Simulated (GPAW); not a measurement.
# O K-edge XANES of TaVO4 (Cmmm)

How do site, polarisation and core hole shape the O K edge of TaVO4 (Cmmm)?

Method: X-ray absorption from dipole matrix elements to empty bands, plane-wave PAW LDA+U, without spin-orbit coupling, in GPAW 26.7.0.

## Step 1: Starting point

Symmetry: Cmmm, No. 65, orthorhombic system. The conventional cell has a = 6.613 Å, b = 6.730 Å, c = 3.110 Å, α = 90.00°, β = 90.00°, γ = 90.00°. Nearest to Ta lie 6 O at 1.97 to 2.02 Å. Nearest to V lie 6 O at 2.05 to 2.07 Å. O has 1 Ta at 1.97 Å and 2 V at 2.05 Å nearest. Nearest to O lie 2 Ta at 2.02 Å and 1 V at 2.07 Å. Farther neighbours and most contacts between anions are not listed.

Coordinates:

```xyz
12
Lattice="6.6128 0.0000 0.0000 3.3064 3.3648 3.1097 3.3064 -3.3648 3.1097" Properties=species:S:1:pos:R:3 pbc="T T T"
Ta    6.6128    0.0000    1.5549
Ta    6.6128    0.0000    4.6646
V     3.3064    0.0000    0.0000
V     3.3064    0.0000    3.1097
O     4.6422    0.0000    1.5549
O    11.2550    0.0000    4.6646
O     1.9705    0.0000    1.5549
O     8.5833    0.0000    4.6646
O     6.6128    1.2968    3.1097
O     3.3064   -2.0679    3.1097
O     6.6128   -1.2968    3.1097
O     3.3064    2.0679    3.1097
```

## Step 2: Ground state of the crystal

A plain self-consistent run shows whether there is a gap and which moments survive; both decide the set-up of the core-hole run.

Input file scf.py:

```python
import numpy as np
from ase import Atoms
from ase.parallel import parprint, paropen
from gpaw import GPAW, PW, FermiDirac, Mixer, MixerDif, setup_paths
from gpaw.test import gen
setup_paths.insert(0, '.')
gen('O', name='nch1s', xcname='LDA', corehole=(1, 0, 0), write_xml=True)
from gpaw.mpi import world
world.barrier()

atoms = Atoms('Ta2V2O8',
    cell=[[6.61276025, 0, 0],
     [3.30638013, 3.36477186, 3.10972858],
     [3.30638013, -3.36477186, 3.10972858]],
    scaled_positions=[[0.75, 0.25, 0.25],
     [0.25, 0.75, 0.75],
     [0.5, 0, 0],
     [0, 0.5, 0.5],
     [0.452009, 0.25, 0.25],
     [0.952009, 0.75, 0.75],
     [0.047991, 0.25, 0.25],
     [0.547991, 0.75, 0.75],
     [0.5, 0.692707, 0.307293],
     [0, 0.192707, 0.807293],
     [0.5, 0.307293, 0.692707],
     [0, 0.807293, 0.192707]],
    magmoms=[0.0, 0.0, 2.0, -2.0, 0.0, 0.0, 0.0, 0.0, 0.0, 0.0, 0.0, 0.0],
    pbc=True)
atoms.calc = calc = GPAW(legacy_gpaw=True, mode=PW(500, force_complex_dtype=True), xc='LDA', setups={'V': ':d,4', 4: 'nch1s'},
    kpts={'size': (3, 3, 3), 'gamma': True}, occupations=FermiDirac(0.05),
    charge=0, mixer=MixerDif(0.05, 8, 50), maxiter=150,
    convergence={'density': 0.0001, 'eigenstates': 1e-6}, txt='scf.txt')
energy = atoms.get_potential_energy() + calc.get_reference_energy()
ef = calc.get_fermi_level()
out = dict(energy=energy, fermi=ef, forces=atoms.get_forces().tolist(), magmoms=atoms.get_magnetic_moments().tolist())
parprint(f'all-electron energy {energy:.4f} eV, Fermi level {ef:.4f} eV')
ev = np.array([[calc.get_eigenvalues(k, s) for k in range(len(calc.get_ibz_k_points()))] for s in range(calc.get_number_of_spins())])
out['homo'], out['lumo'], out['counts'] = ev[ev < ef].max(), ev[ev > ef].min(), sorted(set((ev < ef).sum((0, 2)).tolist()))
out['filled'] = (ev[:, 0] < ef).sum(1).tolist()
import json
with paropen('out.json', 'w') as f:
    json.dump(out, f)
```

On the command line:

```
> OMP_NUM_THREADS=1 mpirun -n 4 gpaw python scf.py
```

Numbers of over 12 decimals in the logs are rounded to 6 here.

Log:

```text
Input parameters:
  convergence: {density: 0.0001,
                eigenstates: 1e-06}
  kpts: {gamma: True,
         size: (3, 3, 3)}
  maxiter: 150
  mixer: {backend: pulay,
          beta: 0.05,
          method: difference,
          nmaxold: 8,
          weight: 50}
  mode: {ecut: 500.0,
         force_complex_dtype: True,
         name: pw}
  occupations: {fixmagmom: False,
                name: fermi-dirac,
                width: 0.05}
  setups: {4: nch1s,
           V: :d,4}

Initialize ...

[... PAW data sets ...]

Reference energy: -915603.107379  # eV

Spin-polarized calculation.
Initial magnetic moment: 0.000000

[... convergence settings ...]
Symmetries present (total): 2
  [... symmetry matrices ...]

27 k-points: 3 x 3 x 3 Monkhorst-Pack grid
10 k-points in the irreducible part of the Brillouin zone
       k-points in crystal coordinates                weights
   0:     0.00000000    0.00000000    0.00000000          1/27
   1:     0.00000000    0.33333333   -0.33333333          2/27
   2:     0.00000000    0.33333333    0.00000000          4/27
   3:     0.00000000    0.33333333    0.33333333          2/27
   4:     0.33333333   -0.33333333   -0.33333333          2/27
   5:     0.33333333    0.00000000   -0.33333333          4/27
   6:     0.33333333    0.00000000    0.00000000          2/27
   7:     0.33333333    0.33333333   -0.33333333          4/27
   8:     0.33333333    0.33333333    0.00000000          4/27
   9:     0.33333333    0.33333333    0.33333333          2/27

Wave functions: Plane wave expansion
  Cutoff energy: 500.000 eV
  Number of coefficients (min, max): 3490, 3534
  Pulay-stress correction: 0.000000 eV/Ang^3 (de/decut=0.000000)
  Using FFTW library
  Wavefunction extrapolation:
    Improved wavefunction reuse through dual PAW basis

Occupation numbers: Fermi-Dirac:
  width: 0.0500  # eV

Eigensolver
   Davidson(niter=2)

Densities:
  Coarse grid: 35*30*30 grid
  Fine grid: 70*60*60 grid
  Total Charge: 0.000000

Density mixing:
  Method: difference
  Backend: pulay
  Linear mixing parameter: 0.05
  old densities: 8
  Width of damping distribution: 1.1
  Damping of long wavelength oscillations: 50

[... Hamiltonian set-up ...]
Number of atoms: 12
Number of atomic orbitals: 84
Number of bands in calculation: 64
Number of valence electrons: 100
Bands to converge: occupied

... initialized

Initializing position-dependent things.

Density initialized from atomic densities
Creating initial wave functions:
  64 bands from LCAO basis set

                    Ta   O      O
             O       O
            V
           O       O
        O      O    Ta

            V

Atomic positions and initial magnetic moments

Positions:
   0 Ta     6.612760    0.000000    1.554864    ( 0.0000,  0.0000,  0.0000)
   1 Ta     6.612760    0.000000    4.664593    ( 0.0000,  0.0000,  0.0000)
   2 V      3.306380    0.000000    0.000000    ( 0.0000,  0.0000,  2.0000)
   3 V      3.306380    0.000000    3.109729    ( 0.0000,  0.0000, -2.0000)
   4 O      4.642217    0.000000    1.554864    ( 0.0000,  0.0000,  0.0000)
   5 O     11.254977    0.000000    4.664593    ( 0.0000,  0.0000,  0.0000)
   6 O      1.970543    0.000000    1.554864    ( 0.0000,  0.0000,  0.0000)
   7 O      8.583303    0.000000    4.664593    ( 0.0000,  0.0000,  0.0000)
   8 O      6.612760    1.296830    3.109729    ( 0.0000,  0.0000,  0.0000)
   9 O      3.306380   -2.067942    3.109729    ( 0.0000,  0.0000,  0.0000)
  10 O      6.612760   -1.296830    3.109729    ( 0.0000,  0.0000,  0.0000)
  11 O      3.306380    2.067942    3.109729    ( 0.0000,  0.0000,  0.0000)

Unit cell:
           periodic     x           y           z      points  spacing
  1. axis:    yes    6.612760    0.000000    0.000000    35     0.1294
  2. axis:    yes    3.306380    3.364772    3.109729    30     0.1523
[...]
iter:  11  -112.313475   -2.71  -2.53    -0.0000
iter:  12  -112.315009c  -3.08  -2.86    -0.0000
iter:  13  -112.317398c  -3.69  -3.21    +0.0000
iter:  14  -112.318060c  -4.29  -3.35    +0.0000
iter:  15  -112.317734c  -4.72  -3.28    +0.0000
iter:  16  -112.317823c  -4.41  -3.35    +0.0000
iter:  17  -112.318594c  -4.99  -3.43    +0.0000
iter:  18  -112.319050c  -4.68  -3.56    +0.0000
iter:  19  -112.319246c  -5.28  -3.58    +0.0000
iter:  20  -112.318976c  -4.89  -3.65    -0.0000
iter:  21  -112.319481c  -5.52  -4.29c   +0.0000
iter:  22  -112.319535c  -5.77  -4.24c   +0.0000
iter:  23  -112.319560c  -6.38c -4.25c   +0.0000

Converged after 23 iterations.

Dipole moment: (-0.000000, 0.000000, -0.000000) |e|*Ang

Total magnetic moment: (0.000000, 0.000000, 0.000000)
Local magnetic moments:
   0 Ta ( 0.000000,  0.000000,  0.000000)
   1 Ta ( 0.000000,  0.000000,  0.000000)
   2 V  ( 0.000000,  0.000000,  1.848982)
   3 V  ( 0.000000,  0.000000, -1.848981)
   4 O  ( 0.000000,  0.000000, -0.000001)
   5 O  ( 0.000000,  0.000000,  0.000001)
   6 O  ( 0.000000,  0.000000,  0.000001)
   7 O  ( 0.000000,  0.000000, -0.000001)
   8 O  ( 0.000000,  0.000000, -0.007310)
   9 O  ( 0.000000,  0.000000,  0.007310)
  10 O  ( 0.000000,  0.000000, -0.007310)
  11 O  ( 0.000000,  0.000000,  0.007310)

Energy contributions relative to reference atoms: (reference = -915603.107379)

Kinetic:        +40.599166
Potential:      -57.695488
External:        +0.000000
XC:             -95.244894
Entropy (-ST):   -0.000000
Local:           +0.021656
SIC:             +0.000000
--------------------------
Free energy:   -112.319560
Extrapolated:  -112.319560

Spin contamination: 2.094643 electrons
Showing only first 2 kpts
                      Up                     Down
 Kpt  Band  Eigenvalues  Occupancy  Eigenvalues  Occupancy
  0    48      5.04055    1.00000      5.04056    1.00000
  0    49      5.15783    1.00000      5.15783    1.00000
  0    50      7.24473    0.00000      7.24474    0.00000
  0    51      8.11808    0.00000      8.11810    0.00000

  1    48      4.57684    1.00000      4.57685    1.00000
  1    49      5.41261    1.00000      5.41261    1.00000
  1    50      7.65669    0.00000      7.65669    0.00000
  1    51      8.33365    0.00000      8.33367    0.00000

Fermi level: 6.34599

Gap: 1.832 eV
Transition (v -> c):
  (s=1, k=1, n=49, [0.00, 0.33, -0.33]) -> (s=0, k=0, n=50, [0.00, 0.00, 0.00])
Direct/indirect transitions are different
Direct gap: 2.087 eV
Transition at: (s=1->0, k=0, n=49, [0.00, 0.00, 0.00])

Forces in eV/Ang:
  0 Ta   -0.00006    0.00000    0.00001
  1 Ta    0.00006    0.00000   -0.00001
  2 V    -0.00000    0.00000   -0.00000
  3 V    -0.00000    0.00000    0.00000
  4 O     0.25134    0.00000   -0.00003
  5 O     0.25127    0.00000   -0.00005
  6 O    -0.25127    0.00000    0.00005
  7 O    -0.25134    0.00000    0.00003
  8 O    -0.00000   -0.41260   -0.00000
  9 O    -0.00000   -0.41256   -0.00000
 10 O    -0.00000    0.41260   -0.00000
 11 O    -0.00000    0.41256   -0.00000
Scalar-relativistic atomic LDA calculation for O (Oxygen, Z=8)
Core hole in 1s state (1s occupation: 2.0)
300 radial gridpoints.
|------------------------------------------------|
|------------------------------------------------|
[... the atom generator's iteration count ...]

Energy contributions:
-------------------------
Kinetic:      +74.266897
XC:            -7.772280
Potential:   -141.018865
-------------------------
Total:        -74.524248

state      eigenvalue         ekin         rmax
-----------------------------------------------
1s^2.0 :   -18.772897    28.821965        0.130
2s^2.0 :    -0.872866     3.204810        0.874
2p^4.0 :    -0.337925     2.553337        0.813
-----------------------------------------------
(units: Bohr and Hartree)

Generating PAW setup
Kinetic energy of the core from tauc = 57.689706
Cutoffs:
rc(s)=1.300
rc(p)=1.130
rc(d)=1.170
rc(vbar)=1.300
rc(comp)=1.260
rc(nct)=1.300

Kinetic energy of the core states: 57.643930
Charge: 0.0
Core electrons: 2.0
Valence electrons: 6.0
Pseudo-core charge: 0.000776
Shape function alpha=6.299
Pseudo-electron charge 5.666261
state    eigenvalue         norm
--------------------------------
2s(2) :    -0.872866     1.079797
*s    :     0.127134
2p(4) :    -0.337925     0.876472
*p    :     0.662075
*d    :     0.000000
--------------------------------

Diagonalizing with gridspacing h=0.050

state   all-electron     PAW
-------------------------------
2s:      -0.872866    -0.873954
2p:      -0.337925    -0.341740
*d:                    0.050276
*f:                    0.077289
-------------------------------
all-electron energy -915715.4269 eV, Fermi level 6.3460 eV
```

Wall time 68 s (4 MPI ranks of Intel Xeon Platinum 8259CL at 2.50GHz (Skylake/Cascade Lake), shared host); peak memory 0.31 GiB; 4.5 min of CPU time.

The mesh shows a gap of 1.83 eV, so the hole is first treated in a charged cell, without the excited electron.

Site moments (μB): 0.00, 0.00, 1.85, -1.85, 0.00, 0.00, 0.00, 0.00, -0.01, 0.01, -0.01, 0.01.

## Step 3: Spectrum without a core hole, O atom 5

This cheap baseline ignores the attraction of the hole: it shows the absorber's empty states as they are in the ground state. The data set with a hole of occupation 0 only carries the core orbital.

The absorber has 1 Ta at 1.97 Å and 2 V at 2.05 Å (distorted trigonal planar, site symmetry 2mm).

Input file xas.py:

```python
import numpy as np
from ase import Atoms
from ase.parallel import parprint, paropen
from gpaw import GPAW, PW, FermiDirac, Mixer, MixerDif, setup_paths
from gpaw.test import gen
setup_paths.insert(0, '.')
gen('O', name='nch1s', xcname='LDA', corehole=(1, 0, 0), write_xml=True)
from gpaw.mpi import world
world.barrier()

atoms = Atoms('Ta2V2O8',
    cell=[[6.61276025, 0, 0],
     [3.30638013, 3.36477186, 3.10972858],
     [3.30638013, -3.36477186, 3.10972858]],
    scaled_positions=[[0.75, 0.25, 0.25],
     [0.25, 0.75, 0.75],
     [0.5, 0, 0],
     [0, 0.5, 0.5],
     [0.452009, 0.25, 0.25],
     [0.952009, 0.75, 0.75],
     [0.047991, 0.25, 0.25],
     [0.547991, 0.75, 0.75],
     [0.5, 0.692707, 0.307293],
     [0, 0.192707, 0.807293],
     [0.5, 0.307293, 0.692707],
     [0, 0.807293, 0.192707]],
    magmoms=[0.0, 0.0, 2.0, -2.0, 0.0, 0.0, 0.0, 0.0, 0.0, 0.0, 0.0, 0.0],
    pbc=True)
atoms.calc = calc = GPAW(legacy_gpaw=True, mode=PW(500, force_complex_dtype=True), xc='LDA', setups={'V': ':d,4', 4: 'nch1s'},
    kpts={'size': (3, 3, 3), 'gamma': True}, occupations=FermiDirac(0.02),
    charge=0, mixer=MixerDif(0.05, 8, 50), maxiter=150,
    convergence={'density': 0.0001, 'eigenstates': 1e-6}, txt='scf.txt')
energy = atoms.get_potential_energy() + calc.get_reference_energy()
ef = calc.get_fermi_level()
out = dict(energy=energy, fermi=ef, forces=atoms.get_forces().tolist(), magmoms=atoms.get_magnetic_moments().tolist())
parprint(f'all-electron energy {energy:.4f} eV, Fermi level {ef:.4f} eV')
ev = np.array([[calc.get_eigenvalues(k, s) for k in range(len(calc.get_ibz_k_points()))] for s in range(calc.get_number_of_spins())])
out['homo'], out['lumo'], out['counts'] = ev[ev < ef].max(), ev[ev > ef].min(), sorted(set((ev < ef).sum((0, 2)).tolist()))
out['filled'] = (ev[:, 0] < ef).sum(1).tolist()

from ase.units import Ha
from gpaw.xas import dipole_matrix_elements
nb = int(calc.get_number_of_electrons() / 2) + 105
top, nb = nb, nb + 8 + nb // 12
nscf = calc.fixed_density(kpts={'size': (3, 3, 3), 'gamma': True}, nbands=nb,
    convergence={'bands': top, 'eigenstates': 5e-3}, maxiter=60, txt='nscf.txt')
cell = atoms.cell.array
ops = [cell.T @ U.T @ np.linalg.inv(cell.T) for U in nscf.wfs.kd.symmetry.op_scc]
filled = [50, 50]  # bands filled in the ground state, by spin
E = np.arange(-25, 34, 0.1)
fwhm = np.interp(E, [4, 25], [0.9, 3.5])
Y, X, zero, highest = 0, 0, 1e9, 1e9
for spin in range(nscf.get_number_of_spins()):
    wfs = nscf.wfs
    mine = wfs.bd.get_slice()  # this rank's bands
    A = dipole_matrix_elements(wfs.setups[4])
    eps = np.zeros((wfs.kd.nibzkpts, nb))
    d = np.zeros((3, A.shape[1], wfs.kd.nibzkpts, nb), complex)
    for kpt in wfs.kpt_u:
        if kpt.s == spin and 4 in kpt.P_ani:
            eps[kpt.k, mine] = kpt.eps_n * Ha
            d[:, :, kpt.k, mine] = (kpt.weight * wfs.nspins / 2) ** 0.5 * np.inner(A, kpt.P_ani[4])
    world.sum(eps)
    world.sum(d)
    T = np.einsum('amkn,bmkn->abkn', d, d.conj()).real
    T = sum(np.einsum('ai,ijkn,bj->abkn', R, T, R) for R in ops) / len(ops)
    empty = np.ones_like(eps, bool) & (np.arange(nb) >= filled[spin])
    zero, highest = min(zero, eps[empty].min()), min(highest, eps[:, top - 1].min())
    lines = [(eps, T, empty)] if spin == 0 else lines + [(eps, T, empty)]
for eps, T, empty in lines:
    f = np.einsum('aakn->akn', T).reshape(3, -1)
    x = eps.ravel() - zero
    w = np.interp(x, E, fwhm) / 2.35482
    g = np.exp(-0.5 * ((E[:, None] - x) / w) ** 2) / (w * (2 * np.pi) ** 0.5)
    Y = Y + (f * empty.ravel()) @ g.T
    X = X + (f * ~empty.ravel()) @ g.T
out.update(E=E.round(2).tolist(), xas=Y.tolist(), xes=X.tolist(), zero=zero, valid=highest - zero, nk=len(eps), nb=nb)
for i in range(0, len(E), 10):
    parprint(f'{E[i]:7.2f}', *(f'{v:10.3e}' for v in Y[:, i]))
import json
with paropen('out.json', 'w') as f:
    json.dump(out, f)
```

On the command line:

```
> OMP_NUM_THREADS=1 mpirun -n 4 gpaw python xas.py
```

Log:

```text
Input parameters:
  convergence: {density: 0.0001,
                eigenstates: 1e-06}
  kpts: {gamma: True,
         size: (3, 3, 3)}
  maxiter: 150
  mixer: {backend: pulay,
          beta: 0.05,
          method: difference,
          nmaxold: 8,
          weight: 50}
  mode: {ecut: 500.0,
         force_complex_dtype: True,
         name: pw}
  occupations: {fixmagmom: False,
                name: fermi-dirac,
[...]
2s:      -0.872866    -0.873954
2p:      -0.337925    -0.341740
*d:                    0.050276
*f:                    0.077289
-------------------------------
all-electron energy -915715.4269 eV, Fermi level 6.5357 eV
 -25.00 1.105e-252 5.075e-252 1.437e-252
 -24.00 6.142e-243 2.852e-242 8.079e-243
 -23.00 2.180e-233 1.022e-232 2.906e-233
 -22.00 4.947e-224 2.338e-223 6.697e-224
[...]
32.00  7.521e-05  1.244e-04  1.808e-04
  33.00  9.811e-05  1.592e-04  2.127e-04
[key lines of the parts left out:]
Converged after 24 iterations.
Dipole moment: (-0.000000, -0.000000, -0.000000) |e|*Ang
Free energy:   -112.319554
Fermi level: 6.53567
```

Elapsed: 2.1 min, on 4 MPI ranks; peak memory 0.43 GiB.

The O K spectrum, O atom 5, no core hole (energy from the lowest empty level; intensity scaled to a mean of 1 over the first 20 eV; polarised curves are means over the symmetry-equivalent atoms):

```csv
E (eV),isotropic,ε ∥ x,ε ∥ y,ε ∥ z
-2.0,0.00,0.00,0.00,0.00
-1.0,0.00,0.00,0.00,0.00
0.0,0.02,0.04,0.02,0.02
1.0,0.46,0.11,0.90,0.35
2.0,1.24,0.20,2.43,1.09
3.0,1.43,0.61,2.17,1.51
4.0,1.38,0.98,1.16,1.99
5.0,0.70,0.35,0.18,1.58
6.0,0.51,0.45,0.55,0.52
7.0,0.74,1.25,0.52,0.44
8.0,1.43,2.48,0.85,0.95
9.0,1.10,1.01,1.10,1.17
10.0,1.09,1.17,0.99,1.11
11.0,1.63,1.82,1.25,1.82
12.0,1.98,2.02,1.54,2.38
13.0,1.79,2.54,1.17,1.65
14.0,1.37,2.32,0.89,0.90
15.0,0.91,1.45,0.73,0.56
16.0,0.57,0.80,0.50,0.42
17.0,0.42,0.46,0.37,0.44
18.0,0.41,0.30,0.40,0.53
19.0,0.48,0.33,0.51,0.59
20.0,0.56,0.49,0.62,0.58
21.0,0.60,0.61,0.69,0.50
22.0,0.58,0.59,0.75,0.41
23.0,0.53,0.47,0.78,0.36
24.0,0.51,0.34,0.82,0.37
25.0,0.54,0.26,0.90,0.47
26.0,0.60,0.24,0.93,0.62
27.0,0.62,0.26,0.83,0.76
28.0,0.60,0.30,0.67,0.83
29.0,0.57,0.33,0.55,0.83
30.0,0.56,0.35,0.50,0.81
31.0,0.60,0.37,0.55,0.87
32.0,0.72,0.43,0.71,1.03
```

Main maxima below 24 eV (height): 1.9 eV (1.26), 3.5 eV (1.96), 8.0 eV (1.43), 12.1 eV (1.98) and 21.2 eV (0.60). A K edge sees empty p states; the first features are O p mixed into the empty d states of the Ta and V neighbours, and the broad ones above probably into the cations' higher empty bands.

The same matrix elements for filled bands give the O K emission of O atom 5 (ground-state approximation; energy from the lowest empty level, largest value 1):

```csv
E (eV),emission
-24.00,0.00
-23.25,0.00
-22.50,0.00
-21.75,0.00
-21.00,0.00
-20.25,0.00
-19.50,0.00
-18.75,0.00
-18.00,0.00
-17.25,0.00
-16.50,0.00
-15.75,0.00
-15.00,0.00
-14.25,0.00
-13.50,0.00
-12.75,0.00
-12.00,0.00
-11.25,0.00
-10.50,0.00
-9.75,0.00
-9.00,0.00
-8.25,0.02
-7.50,0.16
-6.75,0.42
-6.00,0.47
-5.25,0.44
-4.50,0.84
-3.75,0.98
-3.00,0.89
-2.25,0.48
-1.50,0.09
-0.75,0.00
0.00,0.00
0.75,0.00
1.50,0.00
2.25,0.00
3.00,0.00
```

Emission maxima: -6.2 eV (0.50) and -4.0 eV (1.00).

(Part 1 of 4 ends here.)

[Banner, clock and machine lines of the logs are left out without a mark of their own.]

[Logs are printed without paths, hosts, clocks, repeated set-up lines and the standing remarks that a program may print on its own settings, such as how far it seeks lower states.]

[Hosts, paths, dates, database ids (printed as entryN), source tags and the programs' standing remarks are cut or masked in the printed files.]

[Lists of maxima count a maximum above −3 eV only where it reaches 4 % of the highest in the window and stands out from its surroundings by 2 % of it (1.5 % where it reaches 55 %); shoulders and weaker maxima are passed over, and of the rest the first, up to two pre-edge ones and the few strongest are named.]
